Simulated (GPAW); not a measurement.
Two runs on BiB (honeycomb monolayer).

The cell holds 2 atoms: 1 B and 1 Bi. Cell: a = 3.870 Å, b = 3.870 Å, c = 11.400 Å, α = 90.0°, β = 90.0°, γ = 120.0°. Vacuum lies along c.

```xyz
2
Lattice="3.8701 0.0000 0.0000 -1.9351 3.3516 0.0000 0.0000 0.0000 11.4000" Properties=species:S:1:pos:R:3
B     0.0000    2.2344    5.4613
Bi    1.9351    1.1172    5.9386
```

The structure was relaxed with PBE. The runs that relaxed it are not among those shown. Spin-orbit coupling is left out unless a run names it.

The first (GPAW, one-shot HSE06 on PBE, PAW, 6×6×1 mesh, static) moved the gap on the mesh from 0.49 eV to 0.92 eV.

**Question.** What gap does the second give (GPAW, one-shot PBE0 on PBE, PAW, 6×6×1 mesh, static)?

1.47 eV, that is +0.55 eV from the first. A hybrid holds a fixed share of exchange, and no screening is computed.

Measured cost of this study's runs, whether or not they are used above (GPAW, BiB, 2 atoms, cutoff 600 eV), all on 4 MPI ranks of Arm Neoverse V1, shared host:

| run | level | k-mesh | wall time |
| --- | --- | --- | --- |
| SCF | PBE | 9×9×1 | 9 s |
| hybrid levels | HSE06 on PBE | 6×6×1 | 4.3 s |
| hybrid levels | PBE0 on PBE | 6×6×1 | 4.4 s |

Each time is that of one step. Some steps read the files of earlier runs, which need not all be listed here.

[Paths, hosts, dates, memory and timing lines, banners, echoed tables and standing remarks are left out of the program output.]

[Logs are printed without paths, hosts, clocks, repeated set-up lines and the standing remarks that a program may print on its own settings, such as how far it seeks lower states.]

[Runs of the session that timed out or met a known fault of the program may be left out.]

[Hosts, paths, dates, database ids (printed as entryN), source tags and the programs' standing remarks are cut or masked in the printed files.]
